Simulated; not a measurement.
# I(V) of Li(100) / 4 layers SrO / Pb(100), part 2 of 2

How does Li(100) / 4 layers SrO / Pb(100) conduct as the bias rises, and where does the voltage fall?

unnamed code; plane-wave DFT, PBE+D3(BJ), PAW files; relaxation of a short slab with its lowest layers held; PAW set soft_1 (the session's first sound run).

So far. Step 2 (Relaxation of a short slab): One spacing between layers goes from 2.40 Å at the start to 1.83 Å. The largest force component on a free atom ends at 0.022 eV/Å, under the tolerance of 0.03, after 14 steps.

## 3. The bias sweep

Bulk layers are now laid under and over the relaxed middle, so that the leads repeat exactly. The density is solved on a 6×6 mesh with one point along the slab's normal, since vacuum closes the cell; the transmission takes a finer 16×16 mesh, because tunnelling weighs small parts of the zone. The current is taken at 300 K, and the energy step of 0.036 eV resolves that Fermi function; the density is filled with the wider smearing of 0.1 eV, which the coarser mesh needs. The outer part of each lead acts as a reservoir. Both signs of the bias are run because the two electrodes differ.

This step: plane-wave DFT, PBE, PAW files; density and current solved under bias between two reservoirs (Landauer), middle relaxed in a short slab, bulk layers laid on; PAW set soft_1.

System of this step: Li(100) / 4 layers SrO / Pb(100). The cell holds 32 atoms: 14 Li, 4 O, 4 Sr and 10 Pb. Its edges and angles: a = 3.510 Å, b = 3.510 Å, c = 71.837 Å, α = 90.0°, β = 90.0°, γ = 90.0°. It derives from SrO and Li and Pb. Regions: left lead, 14 atoms (14 Li); barrier, 8 atoms (4 O and 4 Sr); right lead, 10 atoms (10 Pb). Vacuum lies along c.

input.yaml

```yaml
crystal:
  lattice:
    - [3.51, 0.0, 0.0]
    - [0.0, 3.51, 0.0]
    - [0.0, 0.0, 71.8373947039]
  atoms:
    - { symbol: Li, position: [0.5, 0.5, 0.0974422866] }
    - { symbol: Li, position: [0.0, 0.0, 0.1218724598] }
    - { symbol: Li, position: [0.5, 0.5, 0.1463026331] }
    - { symbol: Li, position: [0.0, 0.0, 0.1707328064] }
    - { symbol: Li, position: [0.5, 0.5, 0.1951629796] }
    - { symbol: Li, position: [0.0, 0.0, 0.2195931529] }
    - { symbol: Li, position: [0.5, 0.5, 0.2440233262] }
    - { symbol: Li, position: [0.0, 0.0, 0.2684534995] }
    - { symbol: Li, position: [0.5, 0.5, 0.2928836727] }
    - { symbol: Li, position: [0.0, 0.0, 0.317313846] }
    - { symbol: Li, position: [0.5, 0.5, 0.3417440193] }
    - { symbol: Li, position: [0.0, 0.0, 0.3661741925] }
    - { symbol: Li, position: [0.5, 0.5, 0.3848875125] }
    - { symbol: Li, position: [0.0, 0.0, 0.4093788391] }
    - { symbol: O, position: [0.0, 0.0, 0.4348500834] }
    - { symbol: Sr, position: [0.5, 0.5, 0.438575358] }
    - { symbol: O, position: [0.5, 0.5, 0.4724828296] }
    - { symbol: Sr, position: [0.0, 0.0, 0.4764591551] }
    - { symbol: O, position: [0.0, 0.0, 0.5105264748] }
    - { symbol: Sr, position: [0.5, 0.5, 0.5142847722] }
    - { symbol: O, position: [0.5, 0.5, 0.5479147392] }
    - { symbol: Sr, position: [0.0, 0.0, 0.5536495869] }
    - { symbol: Pb, position: [0.5, 0.5, 0.5952172228] }
    - { symbol: Pb, position: [0.0, 0.0, 0.6283426325] }
    - { symbol: Pb, position: [0.5, 0.5, 0.6626195176] }
    - { symbol: Pb, position: [0.0, 0.0, 0.6968964027] }
    - { symbol: Pb, position: [0.5, 0.5, 0.7311732878] }
    - { symbol: Pb, position: [0.0, 0.0, 0.765450173] }
    - { symbol: Pb, position: [0.5, 0.5, 0.7997270581] }
    - { symbol: Pb, position: [0.0, 0.0, 0.8340039432] }
    - { symbol: Pb, position: [0.5, 0.5, 0.8682808283] }
    - { symbol: Pb, position: [0.0, 0.0, 0.9025577134] }
kpoints:
  mp_grid: { grid: [6, 6, 1] }
hamiltonian:
  xc: pbe
  pseudopotentials: { kind: paw, paw: { folder: soft_1 } }
scf:
  occupations: { method: fermi_dirac, width: 0.1 }
  max_iter: 80
output:
  current_voltage:
    leads: [[4, 6], [27, 29]]
    bias: [0.5, -0.5, 1.0, -1.0]
    kmesh: [16, 16]
    de: 0.036
    electrode_ends: [13, 22]
  write_potential: true
  write_density: true
  volumetric_format: npy
  elf: true
```

Started as:

```bash
dft run input.yaml --threads 4 --pin off --max-ram 15360MiB --backend cpu --events-out ev --progress --plain --runs-dir out
```

Numbers of over 12 decimals in the logs are rounded to 6 here.

Log:

```text
[...]
Crystal: 32 atoms, lattice volume = 885.044 Å³
Basis set: ecut = 420 eV, 17229 PW (Γ)
Bands: 155, of which v1, the nominal top of the filled ones, is band 123 counted from 1 (122 counted from 0)
Symmetry: 8 space group operations
[...]
k-points: 10 of 36
[...]
SCF iter   1: F=—  HF=-138428.003077 eV  |F-HF|=—  |Δ(HF+E_count)|=         —  Δρ=6.16e-2  dr2=2.00e3  ethr=3.10e-3  ⟨swp⟩=14.5  Hψ=10205  notcnv=0  defer=24
[...]
SCF iter  14: F=-138411.219917 eV  HF=-138411.219917 eV  |F-HF|=2.04e-10  |Δ(HF+E_count)|=   2.86e-8  Δρ=2.23e-6  dr2=4.57e-8  ethr=4.07e-11  ⟨swp⟩=14.5  Hψ=8701  notcnv=0
SCF 1 converged in 14 iterations: F = -138411.219917 eV  dr2 = 4.57e-8
[...]
bias +0 V, iteration  1: dr2 5.00e-2 eV, mean Fermi level 5.1285 eV
bias +0 V, iteration  2: dr2 4.82e-4 eV, mean Fermi level 5.1329 eV
bias +0 V, iteration  3: dr2 2.79e-4 eV, mean Fermi level 5.1315 eV
bias +0 V, iteration  4: dr2 7.77e-5 eV, mean Fermi level 5.1321 eV
bias +0 V, iteration  5: dr2 6.94e-6 eV, mean Fermi level 5.1323 eV
bias +0 V, iteration  6: dr2 1.14e-6 eV, mean Fermi level 5.1323 eV
bias +0 V, iteration  7: dr2 2.25e-7 eV, mean Fermi level 5.1323 eV
bias +0 V, iteration  8: dr2 7.02e-8 eV, mean Fermi level 5.1324 eV
bias +0.5 V, iteration  1: dr2 1.96e2 eV, mean Fermi level 5.1411 eV
bias +0.5 V, iteration  2: dr2 4.50e1 eV, mean Fermi level 5.1384 eV
bias +0.5 V, iteration  3: dr2 3.59e0 eV, mean Fermi level 5.1394 eV
bias +0.5 V, iteration  4: dr2 3.33e-2 eV, mean Fermi level 5.1347 eV
bias +0.5 V, iteration  5: dr2 1.17e-3 eV, mean Fermi level 5.1352 eV
bias +0.5 V, iteration  6: dr2 2.29e-4 eV, mean Fermi level 5.1342 eV
bias +0.5 V, iteration  7: dr2 2.52e-4 eV, mean Fermi level 5.1342 eV
bias +0.5 V, iteration  8: dr2 2.25e-5 eV, mean Fermi level 5.1344 eV
bias +0.5 V, iteration  9: dr2 2.05e-6 eV, mean Fermi level 5.1343 eV
bias +0.5 V, iteration 10: dr2 1.46e-7 eV, mean Fermi level 5.1344 eV
bias +0.5 V, iteration 11: dr2 4.33e-8 eV, mean Fermi level 5.1344 eV
bias -0.5 V, iteration  1: dr2 1.00e-2 eV, mean Fermi level 5.1284 eV
bias -0.5 V, iteration  2: dr2 2.54e-3 eV, mean Fermi level 5.1358 eV
bias -0.5 V, iteration  3: dr2 5.98e-4 eV, mean Fermi level 5.1329 eV
bias -0.5 V, iteration  4: dr2 2.48e-4 eV, mean Fermi level 5.1318 eV
bias -0.5 V, iteration  5: dr2 3.35e-5 eV, mean Fermi level 5.1308 eV
bias -0.5 V, iteration  6: dr2 2.08e-6 eV, mean Fermi level 5.1301 eV
bias -0.5 V, iteration  7: dr2 7.91e-7 eV, mean Fermi level 5.1301 eV
bias -0.5 V, iteration  8: dr2 7.70e-7 eV, mean Fermi level 5.1299 eV
bias -0.5 V, iteration  9: dr2 5.49e-7 eV, mean Fermi level 5.1299 eV
bias -0.5 V, iteration 10: dr2 3.72e-8 eV, mean Fermi level 5.1299 eV
bias +1 V, iteration  1: dr2 9.63e-3 eV, mean Fermi level 5.1384 eV
bias +1 V, iteration  2: dr2 8.61e-3 eV, mean Fermi level 5.1273 eV
bias +1 V, iteration  3: dr2 2.20e-3 eV, mean Fermi level 5.1317 eV
bias +1 V, iteration  4: dr2 2.61e-4 eV, mean Fermi level 5.1337 eV
bias +1 V, iteration  5: dr2 1.72e-5 eV, mean Fermi level 5.1354 eV
bias +1 V, iteration  6: dr2 7.11e-6 eV, mean Fermi level 5.1355 eV
bias +1 V, iteration  7: dr2 1.59e-6 eV, mean Fermi level 5.1356 eV
bias +1 V, iteration  8: dr2 1.13e-6 eV, mean Fermi level 5.1357 eV
bias +1 V, iteration  9: dr2 2.59e-7 eV, mean Fermi level 5.1357 eV
bias +1 V, iteration 10: dr2 1.90e-8 eV, mean Fermi level 5.1357 eV
bias -1 V, iteration  1: dr2 3.15e-3 eV, mean Fermi level 5.1276 eV
bias -1 V, iteration  2: dr2 7.63e-4 eV, mean Fermi level 5.1266 eV
bias -1 V, iteration  3: dr2 6.08e-5 eV, mean Fermi level 5.1278 eV
bias -1 V, iteration  4: dr2 2.40e-5 eV, mean Fermi level 5.1273 eV
bias -1 V, iteration  5: dr2 1.09e-5 eV, mean Fermi level 5.1273 eV
bias -1 V, iteration  6: dr2 2.37e-6 eV, mean Fermi level 5.1272 eV
bias -1 V, iteration  7: dr2 8.57e-7 eV, mean Fermi level 5.1271 eV
bias -1 V, iteration  8: dr2 1.32e-7 eV, mean Fermi level 5.1271 eV
bias -1 V, iteration  9: dr2 2.39e-8 eV, mean Fermi level 5.1271 eV
transmission: 240 of 2385 steps passed
transmission: 477 of 2385 steps passed
[...]
transmission: 2385 of 2385 steps passed
[...]
SCF converged after 14 iterations
Free energy (F): -138411.219917 eV
[...]
Internal energy: -138410.766094 eV  (E = F + TS)
E sigma→0 (E₀):  -138410.993005 eV
Entropy (-TS):   -0.453824 eV (-14.182 meV/atom)
Fermi energy:    5.128918 eV
[...]
--- Band table (eV; the first three rows and the last of 10) ---
  k-point 0: bands = [... 119 lower, 5.8609, 5.9418, 6.6400, 6.7958, 7.0532, 7.1124, 7.1124, 7.2436, ... 28 higher]
  k-point 1: bands = [... 119 lower, 5.0948, 5.2248, 5.3365, 5.6400, 5.9464, 6.0753, 6.4791, 6.7750, ... 28 higher]
  k-point 2: bands = [... 119 lower, 4.1929, 4.4325, 4.7004, 4.7705, 5.2389, 5.3465, 5.7600, 5.8325, ... 28 higher]
  k-point 9: bands = [... 119 lower, 4.8356, 5.3923, 5.3987, 5.4034, 5.4034, 5.5498, 5.5498, 5.5970, ... 28 higher]
--- Current–voltage curve ---
  leads      : [4, 6] from 7.00 to 26.30 and [27, 29] from 45.14 to 64.84 Å, reservoirs outside 19.28 and 52.30
  electrodes : end at 29.41 and 42.76 Å
  density    : 214 bands, filled at a thermal energy of 1.000e-1 eV; current at 300 K
  bias (V)   current (A)   every other point   every other energy   edges, levels   drop (V)   electrons moved   misfit (meV)   iterations
        +0      0.0000e0            0.0000e0             0.0000e0        0.0000e0     +0.000            0.00e0           45.8   8
      +0.5     2.7095e-8           2.6537e-8            2.7093e-8      1.9606e-11     +0.497           3.69e-3           45.3   11
      -0.5    -3.0857e-8          -3.2027e-8           -3.0856e-8      6.5077e-12     -0.498          -3.69e-3           47.2   10
        +1     5.3632e-8           5.1368e-8            5.3656e-8      5.2271e-10     +0.994           7.35e-3           44.4   10
        -1    -6.9861e-8          -7.4558e-8           -6.9836e-8      2.2930e-11     -0.996          -7.39e-3           48.6   9
  At 0 V the conductance is 5.6586e-8 S, 4.5930e11 S/m².
```

Elapsed: 33 min, on 4 threads of Arm Neoverse V1, shared host; peak memory 4.7 GiB.

In the SCF lines HF is the Harris–Foulkes energy and dr2 the Hartree energy of the density residual, in eV; the loop may stop once dr2 is under the threshold and the program's other checks hold. Hψ counts applications of the Hamiltonian.

Numbers from this step:

```
free energy                               : -138411.2199 eV
energy at zero smearing                   : -138410.9930 eV
Fermi energy                              : 5.129 eV
conductance at 0 V                        : 4.59e11 S/m²
conductance at 0 V per cell               : 7.30e-4 G₀
current at 0.5 V                          : 2.71e-8 A
voltage drop at 0.5 V                     : 0.4966 V
current at -0.5 V                         : -3.09e-8 A
voltage drop at -0.5 V                    : -0.4978 V
current at 1 V                            : 5.36e-8 A
voltage drop at 1 V                       : 0.9938 V
current at -1 V                           : -6.99e-8 A
voltage drop at -1 V                      : -0.9956 V
cell area                                 : 12.32 Å²
I/V at the lowest positive bias, per cell : 6.99e-4 G₀
```

Cell area 12.320 Å². Current through one cell, I against bias:

```csv
bias (V),"current through one cell, I (nA)"
-1.000,-69.9
-0.500,-30.9
0.000,0
0.500,27.1
1.000,53.6
```

Curves for up to five of the biases; the window between the two Fermi levels is ±V/2. Table of transmission per spin, zone mean by energy, zero at the mean Fermi level; read off at these points:

```
energy (eV)     0 V    0.5 V  -0.5 V     1 V     -1 V
     -0.792       -        -       -  8.0e-4  0.00118
     -0.720       -        -       -  7.7e-4  0.00110
     -0.648       -        -       -  7.4e-4  0.00108
     -0.540       -   8.0e-4  9.6e-4  6.6e-4  0.00103
     -0.468       -   7.5e-4  9.4e-4  6.5e-4   1.0e-3
     -0.396       -   7.4e-4  9.3e-4  6.8e-4   9.8e-4
     -0.324       -   7.1e-4  8.9e-4  6.5e-4   9.3e-4
     -0.252  7.3e-4   7.0e-4  8.2e-4  6.4e-4   9.0e-4
     -0.216  7.6e-4   7.2e-4  7.8e-4  6.1e-4   9.6e-4
     -0.144  7.4e-4   6.9e-4  7.8e-4  5.9e-4   9.2e-4
     -0.072  7.2e-4   6.8e-4  7.8e-4  6.0e-4   9.2e-4
      0.000  7.1e-4   6.7e-4  8.6e-4  6.2e-4   9.2e-4
      0.072  7.4e-4   6.4e-4  7.9e-4  8.1e-4   8.5e-4
      0.144  7.3e-4   6.3e-4  8.0e-4  7.0e-4   8.7e-4
      0.216  9.4e-4   7.8e-4  7.8e-4  6.8e-4   8.7e-4
      0.252  7.3e-4   6.9e-4  8.1e-4  7.4e-4   8.5e-4
      0.324       -  0.00106  8.0e-4  7.3e-4   8.4e-4
      0.396       -   8.3e-4  8.3e-4  7.8e-4   8.5e-4
      0.468       -   8.5e-4  8.5e-4  8.2e-4   8.6e-4
      0.540       -   8.3e-4  7.5e-4  8.7e-4   9.4e-4
      0.648       -        -       -  8.8e-4   9.9e-4
      0.720       -        -       -  9.1e-4  0.00146
      0.792       -        -       -  9.8e-4   9.7e-4
```

Table of open channels of the leads at 0 V, zone mean by energy, zero at the Fermi level:

```
energy (eV)  channels left  channels right
     -0.288           1.11            1.50
     -0.252           1.08            1.50
     -0.216           1.11            1.50
     -0.180           1.14            1.53
     -0.144           1.14            1.53
     -0.108           1.16            1.53
     -0.072           1.16            1.53
     -0.036           1.19            1.53
      0.000           1.16            1.53
      0.036           1.22            1.56
      0.072           1.22            1.56
      0.108           1.22            1.53
      0.144           1.22            1.62
      0.180           1.22            1.66
      0.216           1.25            1.63
      0.252           1.30            1.61
      0.288           1.33            1.58
```

Hartree potential energy less that at 0 V, planar mean against z:

| z (Å) | 0.5 V (eV) | -0.5 V (eV) | 1 V (eV) | -1 V (eV) |
| --- | --- | --- | --- | --- |
| 0.0 | 0.00822 | -0.0103 | 0.0223 | -0.0163 |
| 2.5 | 0.129 | -0.130 | 0.263 | -0.258 |
| 5.0 | 0.238 | -0.239 | 0.477 | -0.478 |
| 7.5 | 0.252 | -0.251 | 0.504 | -0.504 |
| 10.0 | 0.252 | -0.252 | 0.504 | -0.505 |
| 12.5 | 0.252 | -0.254 | 0.503 | -0.507 |
| 15.0 | 0.252 | -0.254 | 0.504 | -0.509 |
| 17.5 | 0.252 | -0.245 | 0.503 | -0.491 |
| 20.0 | 0.252 | -0.252 | 0.504 | -0.504 |
| 22.5 | 0.252 | -0.253 | 0.503 | -0.506 |
| 25.0 | 0.251 | -0.251 | 0.501 | -0.503 |
| 27.5 | 0.250 | -0.250 | 0.499 | -0.501 |
| 30.0 | 0.219 | -0.218 | 0.439 | -0.435 |
| 32.5 | 0.128 | -0.128 | 0.257 | -0.256 |
| 35.0 | 0.0318 | -0.0320 | 0.0628 | -0.0650 |
| 37.5 | -0.0710 | 0.0703 | -0.144 | 0.139 |
| 40.0 | -0.175 | 0.174 | -0.351 | 0.347 |
| 42.5 | -0.253 | 0.252 | -0.507 | 0.504 |
| 45.0 | -0.247 | 0.246 | -0.495 | 0.491 |
| 47.5 | -0.248 | 0.248 | -0.498 | 0.495 |
| 50.0 | -0.248 | 0.248 | -0.497 | 0.495 |
| 52.5 | -0.243 | 0.248 | -0.488 | 0.495 |
| 55.0 | -0.241 | 0.247 | -0.483 | 0.493 |
| 57.5 | -0.248 | 0.248 | -0.497 | 0.495 |
| 60.0 | -0.248 | 0.247 | -0.498 | 0.494 |
| 62.5 | -0.247 | 0.247 | -0.496 | 0.492 |
| 65.0 | -0.248 | 0.249 | -0.497 | 0.497 |
| 67.5 | -0.199 | 0.197 | -0.392 | 0.398 |
| 70.0 | -0.0809 | 0.0787 | -0.156 | 0.162 |

ELF in the ca plane at fractional y = 0.000, with atoms of Li and O and Sr and Pb within 0.2 Å of it. It is the smooth field of the valence electrons, not physical close to the nuclei.

Ten even steps from '0' (0.17 × 1e-1) to '9' (9.66 × 1e-1), each cell a mean:
```
01455105840365118615866872068547715866873048
02565300001566300005788751037888504788752016
35666642124677631012455320002454102455320001
66666666666777774200000000000000000000000000
66666777666777775210000000000000000000000000
55666665456677763101222100000111001222100000
14566520002677510004677631015787303677631003
01455201410466203205888862058778614888862038
10454107960265039815855872178316715754873058
```
Columns run along c (16.0 Å, from fractional 0.33 to 0.55 of the cell), rows up along a (3.5 Å). Atoms in or near the plane, at fractional coordinates: Li at (0.37, 0.00), Li at (0.41, 0.00), O at (0.43, 0.00), Sr at (0.48, 0.00), O at (0.51, 0.00).

Valence density in the ca plane at fractional y = 0.000, with atoms of Li and O and Sr and Pb within 0.2 Å of it. It is the smooth field of the valence electrons, not physical close to the nuclei.

Values in e/Å³, 5 rows by 16 columns, each cell a mean:
```
1.5 0.2 0.0 0.3 1.4 0.1 0.2 1.5 1.5 2.1 0.1 1.5 1.7 0.5 2.9 0.3
0.1 0.0 0.0 0.1 0.1 0.1 0.1 0.0 0.2 0.2 0.0 0.2 0.3 0.1 0.2 0.1
0.1 0.0 0.0 0.1 0.1 0.1 0.1 0.0 0.1 0.1 0.0 0.1 0.1 0.0 0.1 0.0
0.1 0.1 0.0 0.1 0.1 0.1 0.1 0.1 0.3 0.4 0.1 0.5 0.6 0.2 0.5 0.1
2.8 0.4 0.0 0.6 2.7 0.1 0.4 2.9 2.1 3.1 0.2 1.7 1.9 0.6 4.4 0.4
```
Columns run along c (16.0 Å, from fractional 0.31 to 0.53 of the cell), rows up along a (3.5 Å). Atoms in or near the plane, at fractional coordinates: Li at (0.32, 0.00), Li at (0.37, 0.00), Li at (0.41, 0.00), O at (0.43, 0.00), Sr at (0.48, 0.00), O at (0.51, 0.00).

Electrostatic potential energy in the ca plane at fractional y = 0.000, with atoms of Li and O and Sr and Pb within 0.2 Å of it. With pseudopotentials it is smooth inside the atoms' cores, unlike the true potential.

Ten even steps from '0' (-42 eV) to '9' (8 eV), each cell a mean:
```
63368999985248999963369511599871000589412799
87789999998789999987789977999985214799977999
99999999999999999999999999999998778899999999
99999999999999999999999999999999999999999999
99999999999999999999999999999999999999999999
99999999999999999999999999999999888999999999
98899999999889999998899999999987556899999999
75579999986468999975579743799973001689734899
51158999973137999961158400499860000489301599
```
Columns run along c (16.0 Å, from fractional 0.31 to 0.53 of the cell; values clipped at the 3rd and 97th percentile), rows up along a (3.5 Å). Atoms in or near the plane, at fractional coordinates: Li at (0.32, 0.00), Li at (0.37, 0.00), Li at (0.41, 0.00), O at (0.43, 0.00), Sr at (0.48, 0.00), O at (0.51, 0.00).

The biased cycles converged, and the potential of a lead differs from one period to the next by at most 49 meV, within some hundredths of an eV as wanted.

By hand: at 1 V the transmission averages 6.8e-4 per spin between −V/2 and V/2, so I ≈ G0 T V = 7.748×10⁻⁵ S × 6.8e-4 × 1 V = 5.3e-8 A, against 5.4e-8 A from the program's sum.

## 4. Slope of the curve

This step: plane-wave DFT, PBE, PAW files; density and current solved under bias between two reservoirs (Landauer), differences of the sweep; PAW set soft_1.

The dI/dV by differences by bias:

```csv
bias (V),dI/dV by differences (G0 a cell)
-0.750,0.00101
-0.250,8.0e-4
0.250,7.0e-4
0.750,6.9e-4
```

Rectification, by row:

```
|V| (V)  I(+V) / |I(-V)|
    0.5           0.8781
      1           0.7677
```

## 5. Results

```json
{"conductance at 0 V": "4.6e11 S/m²", "current density at -1 V": "-5.67e11 A/m²", "current density at -0.5 V": "-2.50e11 A/m²", "current density at 0.5 V": "2.20e11 A/m²", "current density at 1 V": "4.35e11 A/m²", "voltage drop at 1 V": "0.994 V"}
```

**Reading.** The junction passes 4.4e11 A/m² at 1 V and has a conductance of 4.6e11 S/m² at 0 V. With 7.3e-4 G0 per surface cell the junction is in the tunnelling regime. 99.4 % of the bias falls between the cuts in the two leads at 1 V, the rest at the reservoirs. From 0.5 to 1 V in size, I/V changes by a factor of 0.99 on the positive branch (near linear) and 1.1 on the negative one (near linear). At ±1 V the current is 1.3 times larger when the upper lead has the higher Fermi level, and the half mesh gives the same sense (1.5). On every other k-point the current differs by up to 6.7 % (at -1 V), a sign, though no proof, that the mesh serves. A semilocal functional makes the barrier's gap too small, which is expected to leave the current too high. Spin-orbit coupling is left out, which matters for Pb. The SrO is strained by -3.8 % in plane.

[Logs are printed without paths, hosts, clocks, repeated set-up lines and the standing remarks that a program may print on its own settings, such as how far it seeks lower states.]

[Hosts, paths, dates, database ids (printed as entryN), source tags and the programs' standing remarks are cut or masked in the printed files.]
